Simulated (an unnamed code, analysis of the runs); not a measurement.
**Scatterers in a linear Na chain**

Wanted: T(E), conductance and thermopower of the chain with each of a few defects.

Program: the unnamed code. Level of theory: DFT LDA, plane waves, PAW; relaxation of a chain's period, in the first sound run; inputs show where later runs differ. Results are calculated unless marked as measured.

Report form: the programs' logs are mostly left out.

### 1. The starting structure

The cell holds 1 atom: 1 Na. Cell: a = 7.500 Å, b = 7.500 Å, c = 3.088 Å, α = 90.0°, β = 90.0°, γ = 90.0°. Vacuum lies along a and b. The structure's axis is c.

### 2. The relaxed wire

Band widths follow the bond lengths, so the chain is relaxed first. The atoms and the third cell vector are free; the box across stays fixed as vacuum. Moments are seeded so that a magnetic state can form if it lies lower. A Fermi-Dirac smearing is set since the result may be a metal. The pressure printed is a third of the stress's trace over the whole box, vacuum included; only the stress along the axis is relaxed.

File input.yaml:

```yaml
crystal:
  lattice:
    - [7.5, 0.0, 0.0]
    - [0.0, 7.5, 0.0]
    - [0.0, 0.0, 3.0876]
  atoms:
    - { symbol: Na, position: [0.5, 0.5, 0.0], spin: 0.5 }
magnetization:
  spin_polarized: true
kpoints:
  mp_grid: { grid: [1, 1, 26] }
scf:
  occupations: { method: fermi_dirac, width: 0.05 }
hamiltonian:
  xc: lda
relax:
  cell: { fix: [a, b, alpha, beta, gamma] }
  max_steps: 60
```

Started as:

```
> dft run input.yaml --threads 4 --pin off --max-ram 8192MiB --backend cpu --events-out ev --progress --plain --runs-dir out
```

Wall time 5 s (4 threads of Intel Xeon Platinum 8259CL at 2.50GHz (Skylake/Cascade Lake), shared host); peak memory 0.39 GiB; 16 s of CPU time.

Relaxation path:

```csv
step,energy less that of the first step (eV),largest force component (eV/Å),pressure (GPa),volume (Å³)
1,0.0000,0.0000,-0.15,173.68
2,-0.0021,0.0000,-0.16,174.69
3,-0.0101,0.0000,-0.24,182.25
4,-0.0102,0.0000,-0.25,183.36
5*,-0.0103,0.0000,-0.25,183.36
```

Relaxation steps marked * repeat the geometry before them on a plane-wave basis chosen anew for their cell, so energy and pressure can jump there.

```csv
cell as run,before,after,change
c (Å),3.088,3.260,+5.6 %
```

Final coordinates:

```
Na
1.0
     7.50000    0.00000    0.00000
     0.00000    7.50000    0.00000
     0.00000    0.00000    3.25974
Na
1
Direct
  0.50000 0.50000 0.00000
```

Numbers from this step:

```yaml
energy_at_zero_smearing: -1466.0579 eV
cell_length_along_the_wire: 3.260 Å
```

The cell's length comes to 3.260 Å with no moment.

### 3. Bands of the perfect wire

This step: DFT LDA, plane waves, PAW; channels and complex bands of a perfect chain (unnamed code).

At the relaxed period the Bloch states of the perfect chain are found at each energy: those that move forward count the open channels, and those that decay describe how a disturbance dies away inside the wire itself. An energy step of 0.035 eV is under the 0.039 eV that the program asks for its thermal average at 300 K.

File input.yaml:

```yaml
crystal:
  lattice:
    - [7.5, 0.0, 0.0]
    - [0.0, 7.5, 0.0]
    - [0.0, 0.0, 3.2597363986]
  atoms:
    - { symbol: Na, position: [0.5, 0.5, 0.0] }
kpoints:
  mp_grid: { grid: [1, 1, 25] }
scf:
  occupations: { method: fermi_dirac, width: 0.05 }
hamiltonian:
  xc: lda
output:
  transmission:
    e_range: [-2, 2]
    de: 0.035
    kmesh: [1, 1]
    reduced_basis: true
    leads: [[0, 0]]
```

The job ended after 6.9 s (4 threads; peak memory 0.41 GiB; 22 s of CPU time).

Numbers from this step:

```yaml
energy_at_zero_smearing: -1466.0568 eV
channels_at_the_energy_nearest_the_fermi_level_one_spin: 1
conductance_of_the_lead_as_this_run_defines_it: 1.0000 G₀
band_gap: 0 eV
```

Open channels of the lead, one spin against energy, zero at the Fermi level:

```csv
energy (eV),"open channels of the lead, one spin"
-2.00,0
-1.90,0
-1.79,0
-1.69,0
-1.58,0
-1.48,0
-1.37,0
-1.23,0
-1.12,0
-1.02,0
-0.92,0
-0.81,1
-0.70,1
-0.60,1
-0.49,1
-0.39,1
-0.28,1
-0.18,1
-0.07,1
-0.01,1
0.07,1
0.17,1
0.28,1
0.38,1
0.48,1
0.59,1
0.69,1
0.80,1
0.91,1
1.01,1
1.11,1
1.22,1
1.36,1
1.47,1
1.57,1
1.68,1
1.78,1
1.89,1
1.99,1
```

The slowest values at each energy, most degenerate partners merged, listed up to 1.5 1/Å. Im kz of the slowest decaying states against energy, zero at the Fermi level:

```csv
energy (eV),decay 1 (Å⁻¹),decay 2 (Å⁻¹),decay 3 (Å⁻¹),decay 4 (Å⁻¹)
-2.000,0.531,1.08,1.10,1.19
-1.790,0.479,1.05,1.08,1.16
-1.615,0.431,1.03,1.06,1.14
-1.405,0.364,1.00,1.03,1.12
-1.195,0.282,0.972,1.01,1.09
-0.985,0.162,0.942,0.981,1.07
-0.810,0.916,0.959,1.05,1.27
-0.600,0.883,0.931,1.02,1.25
-0.390,0.850,0.903,0.993,1.23
-0.215,0.821,0.879,0.969,1.21
-0.005,0.785,0.848,0.940,1.19
0.205,0.747,0.817,0.910,1.16
0.415,0.707,0.784,0.880,1.14
0.590,0.673,0.755,0.853,1.12
0.800,0.628,0.719,0.820,1.09
1.010,0.580,0.681,0.786,1.07
1.185,0.537,0.648,0.756,1.05
1.395,0.480,0.605,0.719,1.02
1.605,0.416,0.559,0.679,0.993
1.815,0.339,0.509,0.637,0.965
```

By hand: the program gives 1.3774 × 10^14 S/m² over the cell's cross-section of 56.25 Å² = 5.625 × 10^-19 m², so one cell conducts 7.748 × 10^-5 S. Divided by G0 = 2e²/h = 7.748 × 10^-5 S this is 1.000 G0, a resistance of 12.9 kΩ.

At the computed energy nearest the Fermi level there are 1 channel a spin, and the thermal average gives 1.000 G₀.

### 4. Relaxing the junction, 14 atoms, spin none

This step: DFT LDA, plane waves, PAW; relaxation of a junction in a chain, ends held (unnamed code).

System of this step: linear Na chain, HH set into the chain. The cell holds 14 atoms: 12 Na and 2 H. Cell: a = 7.500 Å, b = 7.500 Å, c = 40.622 Å, α = 90.0°, β = 90.0°, γ = 90.0°. Regions: held atoms, 7 atoms (7 Na); free atoms, 7 atoms (5 Na and 2 H). Vacuum lies along a and b. The structure's axis is c.

7 atoms at the defect are free to relax, while 7 stay where the perfect chain has them, so that the ends still repeat as a lead.

File input.yaml:

```yaml
crystal:
  lattice:
    - [7.5, 0.0, 0.0]
    - [0.0, 7.5, 0.0]
    - [0.0, 0.0, 40.6222367835]
  atoms:
    - { symbol: Na, position: [0.5, 0.5, 0.0] }
    - { symbol: Na, position: [0.5, 0.5, 0.080245123] }
    - { symbol: Na, position: [0.5, 0.5, 0.160490247] }
    - { symbol: Na, position: [0.5, 0.5, 0.24073537] }
    - { symbol: Na, position: [0.5, 0.5, 0.320980493] }
    - { symbol: Na, position: [0.5, 0.5, 0.401225616] }
    - { symbol: Na, position: [0.5, 0.5, 0.48147074] }
    - { symbol: Na, position: [0.5, 0.5, 0.598774384] }
    - { symbol: Na, position: [0.5, 0.5, 0.679019507] }
    - { symbol: Na, position: [0.5, 0.5, 0.75926463] }
    - { symbol: Na, position: [0.5, 0.5, 0.839509753] }
    - { symbol: Na, position: [0.5, 0.5, 0.919754877] }
    - { symbol: H, position: [0.5, 0.5, 0.527541566] }
    - { symbol: H, position: [0.5, 0.5, 0.548466066] }
kpoints:
  mp_grid: { grid: [1, 1, 2] }
scf:
  occupations: { method: fermi_dirac, width: 0.05 }
hamiltonian:
  xc: lda
relax:
  constraints: [{ sites: [0, 1, 2, 3, 9, 10, 11] }]
  f_tol: 0.03
  max_steps: 40
```

Elapsed: 22 s, on 4 threads; peak memory 1.7 GiB.

Relaxation path:

```csv
step,energy less that of the first step (eV),largest force component (eV/Å)
1,0.0000,1.5397
2,-0.1875,0.5396
3,-0.2536,0.4695
4,-0.2816,0.0765
5,-0.2870,0.0197
```

The run keeps the 8 symmetry operations that it works with, so distortions that break them were not tested.

The atoms that moved most (Å):

```csv
atom,dx,dy,dz,length
Na7,0.000,0.000,-0.478,0.478
Na8,0.000,0.000,0.305,0.305
Na6,0.000,0.000,-0.242,0.242
Na5,0.000,0.000,-0.179,0.179
Na9,0.000,0.000,0.069,0.069
H14,0.000,0.000,-0.039,0.039
H13,0.000,0.000,0.022,0.022
```

This step gave:

```
energy at zero smearing : -17623.3123 eV
```

The largest force component on a free atom ends at 0.020 eV/Å, under the limit of 0.03. The first H ends nearest to H at 0.79 Å. 1 atom of the wire itself, hydrogen apart, moved by over 0.45 Å, up to 0.48 Å.

### 5. Transmission between the leads, 14 atoms, spin none

This step: DFT LDA, plane waves, PAW; transmission of a junction in a chain (unnamed code).

The cell is now read as a scatterer between two semi-infinite leads, named by two sites one period apart. The scattering states in its self-consistent potential are matched to the leads' states at each energy. One point across is taken, as for a wire in vacuum.

File input.yaml:

```yaml
crystal:
  lattice:
    - [7.5, 0.0, 0.0]
    - [0.0, 7.5, 0.0]
    - [0.0, 0.0, 40.6222367835]
  atoms:
    - { symbol: Na, position: [0.5, 0.5, 0.0] }
    - { symbol: Na, position: [0.5, 0.5, 0.080245123] }
    - { symbol: Na, position: [0.5, 0.5, 0.160490247] }
    - { symbol: Na, position: [0.5, 0.5, 0.24073537] }
    - { symbol: Na, position: [0.5, 0.5, 0.3165827466] }
    - { symbol: Na, position: [0.5, 0.5, 0.3952566986] }
    - { symbol: Na, position: [0.5, 0.5, 0.4697118293] }
    - { symbol: Na, position: [0.5, 0.5, 0.606274862] }
    - { symbol: Na, position: [0.5, 0.5, 0.6807196799] }
    - { symbol: Na, position: [0.5, 0.5, 0.75926463] }
    - { symbol: Na, position: [0.5, 0.5, 0.839509753] }
    - { symbol: Na, position: [0.5, 0.5, 0.919754877] }
    - { symbol: H, position: [0.5, 0.5, 0.5280806658] }
    - { symbol: H, position: [0.5, 0.5, 0.5474980491] }
kpoints:
  mp_grid: { grid: [1, 1, 3] }
scf:
  occupations: { method: fermi_dirac, width: 0.05 }
hamiltonian:
  xc: lda
output:
  transmission:
    e_range: [-2, 2]
    de: 0.035
    kmesh: [1, 1]
    reduced_basis: true
    leads: [[11, 0]]
  dos: { projected: true, e_range: [-4, 3] }
  write_potential: true
  write_density: true
  volumetric_format: npy
```

Run time: 26 s. Hardware: 4 threads; peak memory 1.7 GiB.

This step gave:

| Quantity | Value |
| --- | --- |
| energy at zero smearing | -17623.3167 eV |
| transmission at the energy nearest the Fermi level, one spin | 0.3069 |
| step of the lead's Hamiltonian | 4 meV |
| conductance of the junction | 0.3040 G₀ |

The transmission, one spin by energy, zero at the Fermi level:

```csv
energy (eV),"transmission, one spin"
-2.000,0
-1.895,0
-1.790,0
-1.685,0
-1.615,0
-1.510,0
-1.405,0
-1.300,0
-1.195,0
-1.090,0
-0.985,0
-0.915,0
-0.880,0.170
-0.810,0.111
-0.705,0.130
-0.600,0.176
-0.495,0.195
-0.390,0.198
-0.285,0.219
-0.215,0.245
-0.110,0.287
-0.005,0.307
0.100,0.297
0.205,0.275
0.310,0.262
0.415,0.264
0.485,0.273
0.590,0.295
0.695,0.320
0.800,0.340
0.905,0.353
1.010,0.361
1.115,0.369
1.185,0.376
1.290,0.391
1.395,0.411
1.500,0.432
1.605,0.449
1.710,0.459
1.815,0.462
1.885,0.463
```

The open channels of the lead, one spin by energy, zero at the Fermi level:

energy (eV), open channels of the lead, one spin and a bar:
```
   -0.915       0.00 
   -0.810       1.00 ##############################
   -0.705       1.00 ##############################
   -0.600       1.00 ##############################
   -0.495       1.00 ##############################
   -0.390       1.00 ##############################
   -0.285       1.00 ##############################
   -0.215       1.00 ##############################
   -0.110       1.00 ##############################
   -0.005       1.00 ##############################
    0.100       1.00 ##############################
    0.205       1.00 ##############################
    0.310       1.00 ##############################
    0.415       1.00 ##############################
    0.485       1.00 ##############################
    0.590       1.00 ##############################
    0.695       1.00 ##############################
    0.800       1.00 ##############################
    0.905       1.00 ##############################
    1.010       1.00 ##############################
    1.115       1.00 ##############################
    1.185       1.00 ##############################
    1.290       1.00 ##############################
    1.395       1.00 ##############################
    1.500       1.00 ##############################
    1.605       1.00 ##############################
    1.710       1.00 ##############################
    1.815       1.00 ##############################
    1.885       1.00 ##############################
```

Projected DOS an atom over height of the atomic layer and energy from the Fermi level. Layers: Na Na Na Na Na Na Na H H Na Na Na Na Na (hydrogen named only where alone); broadened by a Gaussian of 0.15 eV, since few k-points sample the long cell.

Values in states/eV, 22 rows by 14 columns, each cell a mean:
```
0.44 0.45 0.21 0.13 0.36 0.51 0.26 0.15 0.15 0.26 0.53 0.38 0.13 0.19
0.41 0.42 0.33 0.16 0.25 0.51 0.31 0.12 0.13 0.30 0.53 0.27 0.16 0.31
0.24 0.22 0.64 0.43 0.09 0.53 0.46 0.10 0.10 0.45 0.53 0.10 0.42 0.66
0.43 0.45 0.29 0.63 0.20 0.37 0.53 0.08 0.09 0.50 0.37 0.18 0.64 0.31
0.52 0.54 0.27 0.59 0.42 0.24 0.62 0.08 0.08 0.62 0.24 0.41 0.62 0.28
0.50 0.45 0.68 0.26 0.79 0.11 0.76 0.07 0.07 0.82 0.11 0.86 0.30 0.64
0.59 0.56 0.70 0.38 0.82 0.19 0.87 0.06 0.06 0.92 0.18 0.90 0.44 0.66
0.78 0.83 0.63 0.92 0.48 0.64 1.01 0.05 0.06 0.94 0.57 0.52 1.00 0.64
1.09 1.10 1.13 0.94 0.65 1.31 0.97 0.04 0.04 0.96 1.36 0.74 1.02 1.19
1.17 1.13 1.09 1.17 1.44 1.43 0.63 0.03 0.03 0.69 1.52 1.38 1.08 1.13
0.31 0.32 0.37 0.49 0.56 0.43 0.16 0.01 0.01 0.15 0.37 0.42 0.36 0.32
0.01 0.01 0.02 0.02 0.02 0.02 0.01 0.00 0.00 0.00 0.01 0.01 0.01 0.01
0.00 0.00 0.00 0.00 0.00 0.00 0.00 0.00 0.00 0.00 0.00 0.00 0.00 0.00
0.00 0.00 0.00 0.00 0.00 0.00 0.00 0.00 0.00 0.00 0.00 0.00 0.00 0.00
0.00 0.00 0.00 0.00 0.00 0.00 0.00 0.00 0.00 0.00 0.00 0.00 0.00 0.00
0.00 0.00 0.00 0.00 0.00 0.00 0.00 0.00 0.00 0.00 0.00 0.00 0.00 0.00
0.00 0.00 0.00 0.00 0.00 0.00 0.00 0.00 0.00 0.00 0.00 0.00 0.00 0.00
0.00 0.00 0.00 0.00 0.00 0.00 0.00 0.00 0.00 0.00 0.00 0.00 0.00 0.00
0.00 0.00 0.00 0.00 0.00 0.00 0.00 0.00 0.00 0.00 0.00 0.00 0.00 0.00
0.00 0.00 0.00 0.00 0.00 0.00 0.00 0.00 0.00 0.00 0.00 0.00 0.00 0.00
0.00 0.00 0.00 0.00 0.00 0.00 0.00 0.00 0.00 0.00 0.00 0.00 0.00 0.00
0.00 0.00 0.00 0.00 0.00 0.00 0.00 0.00 0.00 0.00 0.00 0.00 0.00 0.00
```
Columns: height of the atomic layer (Å) from 0 to 37.4 (not evenly spaced); rows upwards: energy from the Fermi level (eV) from -3.98 to 1.47.

By hand: the program gives 4.1873 × 10^13 S/m² over the cell's cross-section of 56.25 Å² = 5.625 × 10^-19 m², so one cell conducts 2.355 × 10^-5 S. Divided by G0 = 2e²/h = 7.748 × 10^-5 S this is 0.304 G0, a resistance of 42.5 kΩ.

The conductance is 0.304 G₀, with 1 channel a spin open in the lead. The lead's Hamiltonian steps by 4.0 meV, which the program lets pass, though it counts in the error estimate.

### 6. Conductance and thermopower from T(E), 14 atoms

This step: Landauer integrals over the computed T(E), interpolated linearly between its energies (analysis of the runs above).

Conductance and thermopower are moments of T(E) over the thermal window; sliding the window along E stands for a gate that leaves T(E) rigid.

Numbers from this step:

```yaml
conductance_at_300_k_interpolated_from_t_e: 0.3037 G₀
thermopower_at_300_k: -0.7325 μV/K
lorenz_number_over_l0: 0.9711
```

T(E) held rigid; rough near sharp steps of T(E). The conductance at 300 K by shift of the leads' level:

shift of the leads' level (eV), log10 conductance at 300 K (G₀) and a bar from the least value:
```
    -1.00       -2.5 
    -0.90       -1.1 ###################
    -0.80       -0.9 ######################
    -0.75       -0.9 ######################
    -0.65       -0.8 #######################
    -0.55       -0.7 #########################
    -0.45       -0.7 #########################
    -0.35       -0.7 #########################
    -0.25       -0.6 ##########################
    -0.20       -0.6 ##########################
    -0.10       -0.5 ###########################
     0.00       -0.5 ############################
     0.10       -0.5 ###########################
     0.20       -0.6 ###########################
     0.30       -0.6 ###########################
     0.35       -0.6 ###########################
     0.45       -0.6 ###########################
     0.55       -0.5 ###########################
     0.65       -0.5 ############################
     0.75       -0.5 ############################
     0.85       -0.5 ############################
     0.90       -0.5 ############################
     1.00       -0.4 #############################
     1.10       -0.4 #############################
     1.20       -0.4 #############################
     1.30       -0.4 #############################
     1.40       -0.4 #############################
     1.45       -0.4 ##############################
     1.55       -0.4 ##############################
     1.65       -0.3 ##############################
```

T(E) held rigid; rough near sharp steps of T(E). Thermopower at 300 K against shift of the leads' level:

shift of the leads' level (eV), thermopower at 300 K (μV/K) and a bar from the least value:
```
    -1.00       -406 
    -0.85        -25 ############################
    -0.75        -12 #############################
    -0.60        -14 #############################
    -0.50         -4 #############################
    -0.35         -6 #############################
    -0.25        -11 #############################
    -0.10         -7 #############################
     0.00         -1 ##############################
     0.15          5 ##############################
     0.25          4 ##############################
     0.40         -2 ##############################
     0.50         -5 #############################
     0.65         -5 #############################
     0.75         -4 #############################
     0.90         -2 ##############################
     1.00         -2 ##############################
     1.15         -2 ##############################
     1.25         -3 #############################
     1.40         -3 #############################
     1.50         -3 #############################
     1.65         -2 ##############################
```

The two levels move by half the bias each and T(E) is held rigid. Current from the zero-bias T(E) against bias:

```csv
bias (V),current from the zero-bias T(E) (μA)
0.000,0
0.100,2.34
0.200,4.64
0.300,6.85
0.400,8.95
0.500,10.9
0.600,12.8
0.700,14.7
0.800,16.5
0.900,18.3
1.000,20.1
1.100,21.9
1.200,23.7
1.300,25.6
1.400,27.3
1.500,29.1
1.600,30.8
1.700,32.6
1.800,34.4
1.900,35.9
2.000,37.3
```

By hand, Mott's formula: S = −(π²k²T/3e) d ln T/dE, and π²k²T/3e = 7.33 μV/K × eV at 300 K. The computed T is 0.297 at -0.075 eV and 0.303 at +0.065 eV, so d ln T/dE ≈ 0.128 per eV and S ≈ -0.935 μV/K, against -0.733 from the integrals.

The thermopower is -0.733 μV/K. The Lorenz ratio is 0.97, where the Wiedemann-Franz law gives 1. Moving the level by up to 0.1 eV either way gives -7.2 to 3.9 μV/K.

(Part 1 of 2 ends here.)

[Logs are printed without paths, hosts, clocks, repeated set-up lines and the standing remarks that a program may print on its own settings, such as how far it seeks lower states.]

[Hosts, paths, dates, database ids (printed as entryN), source tags and the programs' standing remarks are cut or masked in the printed files.]
